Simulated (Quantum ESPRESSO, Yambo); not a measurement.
# ZrS2 (1T monolayer): a self-consistent loop beyond G0W0, cycle by cycle, part 2 of 2

Aim: iterate the self-energy on ZrS2 (1T monolayer) and follow the gap from cycle to cycle.

Quantum ESPRESSO 7.5 and Yambo 5.3.0; PBE and many-body steps on it, plane waves. Known limits of the many-body steps: not at the basis limit; no spin-orbit coupling.

So far. Step 2 (Empty states on the mesh, 6×6×1 mesh, 100 bands): On this mesh the gap is 1.195 eV. Step 4 (G0W0): The gap on the mesh goes from 1.20 eV to 2.69 eV, a correction of +1.50 eV.

### Step 5. evGW0, cycle 1

This step: evGW0 on PBE, plane waves, norm-conserving pseudopotentials.

gw2.in reads:

```
HF_and_locXC
gw0
dyson
ppa
em1d
rim_cut
rim_w
RandQpts= 3000000
RandGvec= 100 RL
CUTGeo= "slab z"
RandGvecW= 9 RL
EXXRLvcs= 58 Ry
VXCRLvcs= 232 Ry
Chimod= "HARTREE"
% BndsRnXp
 1 | 100 |
%
NGsBlkXp= 8 Ry
% LongDrXp
 1 | 1 | 0 |
%
% GbndRnge
 1 | 100 |
%
DysSolver= "n"
ExtendOut
PPAPntXp= 27.21138 eV
% QPkrange
 1 | 7 | 5 | 17 |
%
GfnQPdb= "E < ./gw1/ndb.QP"
```

Run with:

```sh
$ OMP_NUM_THREADS=1 mpirun -n 4 yambo -F gw2.in -J gw2,gw1_W -C gw2 > gw2.log
```

The log of the run:

```text
 Yambo, version 5.3.0

 [02] CORE Variables Setup
 =========================

  [... cell, symmetries and grids as in the set-up ...]

  [02.05] Energies & Occupations
  ==============================

  [X] === General ===
  [X] Electronic Temperature                        :  0.000000  0.000000 [eV K]
  [X] Bosonic    Temperature                        :  0.000000  0.000000 [eV K]
  [X] Finite Temperature mode                       : no
  [X] El. density                                   :  0.12750E+24 [cm-3]
  [X] Fermi Level                                   : -1.601933 [eV]

  [X] === Gaps and Widths ===
  [X] Conduction Band Min                           :  1.195335 [eV]
  [X] Valence Band Max                              :  0.000000 [eV]
  [X] Filled Bands                                  :  12
  [X] Empty Bands                                   :   13  100
  [X] Direct Gap                                    :  1.687896 [eV]
  [X] Direct Gap localized at k                     :  1
  [X] Indirect Gap                                  :  1.195335 [eV]
  [X] Indirect Gap between kpts                     :   1   4
  [X] Last valence band width                       :  1.513109 [eV]
  [X] 1st conduction band width                     :  1.188326 [eV]

 [03] Transferred momenta grid and indexing
 ==========================================

 IBZ Q-points                                      :   7
 BZ  Q-points                                      :   36

 K/Q-points units:
 rlu = crystal or reduced units; cc = cartesian coordinates; iku = interal k-units

 Q [1]          [rlu]:  0.000000  0.000000  0.000000
 Q [2]          [rlu]: -0.11185E-16  0.16667       0.0000
 Q [3]          [rlu]: -0.22369E-16  0.33333       0.0000
[...]
[G+QP] Direct Gap localized at k                  :  1
  [G+QP] Indirect Gap                               :  2.691060 [eV]
  [G+QP] Indirect Gap between kpts                  :   1   4
  [G+QP] Last valence band width                    :  1.715958 [eV]
  [G+QP] 1st conduction band width                  :  1.415329 [eV]

  [coarse-grid] Minimum Bare Gap        [ev]:  1.195335
  [coarse-grid] Minimum Gap Correction  [ev]:  1.495725

  Eqp @ K [1]
  -45.58905 -25.24345 -25.10827 -25.10827 -11.73114 -10.35039  -3.83812  -2.55566
   -2.55580    -0.966877      0.00000    -0.123988E-3   3.39524      3.39537      4.28184      7.02743
    7.02790   7.38473   8.04193   8.26139   8.71890  10.43769  11.16912  11.93335
  Eqp @ K [2]
[...]
Eqp @ K [3]
[...]
Eqp @ K [4]
[...]
Eqp @ K [5]
[...]
Eqp @ K [6]
[...]
Eqp @ K [7]
[...]
-3.263105 -1.825845 -1.825847 -1.716082  4.106266  4.931715  4.931936  7.140835
    7.14073  10.65126  11.09230  11.09230  11.13218  12.42062  12.42062  12.58298

 [08] Dipoles
 ============

  [08.01] Setup: observables and procedures
  =========================================

 [09] Dynamic Dielectric Matrix (PPA)
 ====================================

  Sc/G bands                                       :    1  100
  Sc/G damping                                     :  0.100000 ev
  Sc bands terminator                              : no
  Sx RL components                                 :   9583

  QP @ state[ 1 ] K range                          :   1   7
  QP @ state[ 1 ] b range                          :   5  17
  GF energies kind                                 : Perdew, Burke & Ernzerhof(X)+Perdew, Burke & Ernzerhof(C)+ E < ./gw1/ndb.QP + @E Fit
  GF WF`s kind                                     : Perdew, Burke & Ernzerhof(X)+Perdew, Burke & Ernzerhof(C)
  Xs energies kind                                 : Perdew, Burke & Ernzerhof(X)+Perdew, Burke & Ernzerhof(C)
  Xs WF`s kind                                     : Perdew, Burke & Ernzerhof(X)+Perdew, Burke & Ernzerhof(C)

 [16] Game Over & Game summary
```

Numbers from this step:

```yaml
quasiparticle_gap_on_the_mesh: 2.947 eV
gap_of_the_density_functional_on_the_mesh: 1.195 eV
k_of_the_valence_top: 0, 0, 0
k_of_the_conduction_bottom: 0, -0.5, 0
least_direct_quasiparticle_gap_on_the_computed_points: 3.704 eV
z_at_the_valence_top: 0.7527
z_at_the_conduction_bottom: 0.7941
```

Against G0W0 in Yambo (6×6×1 mesh, 100 bands, screening to 108.8 eV, Godby-Needs plasmon pole), the gap moves by +0.256 eV.

The program's own table gives 3.255 eV, which is too large where the input levels are shifted: this version takes Σc at the unshifted level E₀, yet steps from the shifted one. The value above is the Newton step from E₀, E₀ + Z(Σc + Σx − Vxc), rebuilt from the printed columns.

### Step 6. evGW0, cycle 2

The corrected levels of the last cycle go back in.

gw3.in, as its differences from gw2.in of step 5:

```diff
@@ -30,2 +30,2 @@
 %
-GfnQPdb= "E < ./gw1/ndb.QP"
+GfnQPdb= "E < ./gw2_fix/ndb.QP"
```

Run with:

```sh
$ OMP_NUM_THREADS=1 mpirun -n 4 yambo -F gw3.in -J gw3,gw1_W -C gw3 > gw3.log
```

The log of the run:

```text
 Yambo, version 5.3.0

 [02] CORE Variables Setup
 =========================

  [... cell, symmetries and grids as in the set-up ...]

  [02.05] Energies & Occupations
  ==============================

  [X] === General ===
  [X] Electronic Temperature                        :  0.000000  0.000000 [eV K]
  [X] Bosonic    Temperature                        :  0.000000  0.000000 [eV K]
  [X] Finite Temperature mode                       : no
  [X] El. density                                   :  0.12750E+24 [cm-3]
[...]
Sx RL components                                 :   9583

  QP @ state[ 1 ] K range                          :   1   7
  QP @ state[ 1 ] b range                          :   5  17
  GF energies kind                                 : Perdew, Burke & Ernzerhof(X)+Perdew, Burke & Ernzerhof(C)+ E < ./gw1/ndb.QP + @E Fit+ E < ./gw2_fix/
  GF WF`s kind                                     : Perdew, Burke & Ernzerhof(X)+Perdew, Burke & Ernzerhof(C)
  Xs energies kind                                 : Perdew, Burke & Ernzerhof(X)+Perdew, Burke & Ernzerhof(C)
  Xs WF`s kind                                     : Perdew, Burke & Ernzerhof(X)+Perdew, Burke & Ernzerhof(C)

 [16] Game Over & Game summary
```

Numbers from this step:

```yaml
quasiparticle_gap_on_the_mesh: 2.989 eV
gap_of_the_density_functional_on_the_mesh: 1.195 eV
k_of_the_valence_top: 0, 0, 0
k_of_the_conduction_bottom: 0, -0.5, 0
least_direct_quasiparticle_gap_on_the_computed_points: 3.755 eV
```

Against the cycle before, the gap moves by +0.042 eV.

The program's own table gives 3.341 eV, which is too large where the input levels are shifted: this version takes Σc at the unshifted level E₀, yet steps from the shifted one. The value above is the Newton step from E₀, E₀ + Z(Σc + Σx − Vxc), rebuilt from the printed columns.

### Step 7. evGW0, cycle 3

gw4.in, as its differences from gw3.in of step 6:

```diff
@@ -30,2 +30,2 @@
 %
-GfnQPdb= "E < ./gw2_fix/ndb.QP"
+GfnQPdb= "E < ./gw3_fix/ndb.QP"
```

Run with:

```sh
$ OMP_NUM_THREADS=1 mpirun -n 4 yambo -F gw4.in -J gw4,gw1_W -C gw4 > gw4.log
```

The log of the run:

```text
 Yambo, version 5.3.0

 [02] CORE Variables Setup
 =========================

  [... cell, symmetries and grids as in the set-up ...]

  [02.05] Energies & Occupations
  ==============================

  [X] === General ===
  [X] Electronic Temperature                        :  0.000000  0.000000 [eV K]
  [X] Bosonic    Temperature                        :  0.000000  0.000000 [eV K]
  [X] Finite Temperature mode                       : no
  [X] El. density                                   :  0.12750E+24 [cm-3]
[...]
Sx RL components                                 :   9583

  QP @ state[ 1 ] K range                          :   1   7
  QP @ state[ 1 ] b range                          :   5  17
  GF energies kind                                 : Perdew, Burke & Ernzerhof(X)+Perdew, Burke & Ernzerhof(C)+ E < ./gw1/ndb.QP + @E Fit+ E < ./gw2_fix/
  GF WF`s kind                                     : Perdew, Burke & Ernzerhof(X)+Perdew, Burke & Ernzerhof(C)
  Xs energies kind                                 : Perdew, Burke & Ernzerhof(X)+Perdew, Burke & Ernzerhof(C)
  Xs WF`s kind                                     : Perdew, Burke & Ernzerhof(X)+Perdew, Burke & Ernzerhof(C)

 [16] Game Over & Game summary
```

Numbers from this step:

* quasiparticle gap on the mesh: 2.996 eV
* gap of the density functional on the mesh: 1.195 eV
* k of the valence top: 0, 0, 0
* k of the conduction bottom: 0, -0.5, 0
* least direct quasiparticle gap on the computed points: 3.763 eV

Against the cycle before, the gap moves by +0.007 eV.

The program's own table gives 3.355 eV, which is too large where the input levels are shifted: this version takes Σc at the unshifted level E₀, yet steps from the shifted one. The value above is the Newton step from E₀, E₀ + Z(Σc + Σx − Vxc), rebuilt from the printed columns.

### Step 8. Side by side

```
           run   mesh  bands  screening cutoff (eV)  DFT gap (eV)  gap on the mesh (eV)  direct (eV)
          G0W0  6×6×1    100                  108.8         1.195                 2.691        3.395
evGW0, cycle 1  6×6×1    100                  108.8         1.195                 2.947        3.704
evGW0, cycle 2  6×6×1    100                  108.8         1.195                 2.989        3.755
evGW0, cycle 3  6×6×1    100                  108.8         1.195                 2.996        3.763
```

### Step 9. Outcome

* G0W0: 2.691 eV
* evGW0, cycle 1: 2.947 eV
* evGW0, cycle 2: 2.989 eV
* evGW0, cycle 3: 2.996 eV
* known limits: not at the basis limit; no spin-orbit coupling

**Reading.** evGW0 ends at 3.00 eV, +0.31 eV from G0W0, after 3 cycles; the last moved the gap by 0.007 eV. Bands and cutoff are finite, so the gap is not at the basis limit. The miss can reach some tenths of an eV and take either sign; the mesh is an error of its own. The many-body steps are scalar-relativistic: spin-orbit coupling is not in them.

[Paths, hosts, dates, memory and timing lines, banners, echoed tables and standing remarks are left out of the program output.]

[Logs are printed without paths, hosts, clocks, repeated set-up lines and the standing remarks that a program may print on its own settings, such as how far it seeks lower states.]

[Runs of the session that timed out or met a known fault of the program may be left out.]

[Hosts, paths, dates, database ids (printed as entryN), source tags and the programs' standing remarks are cut or masked in the printed files.]
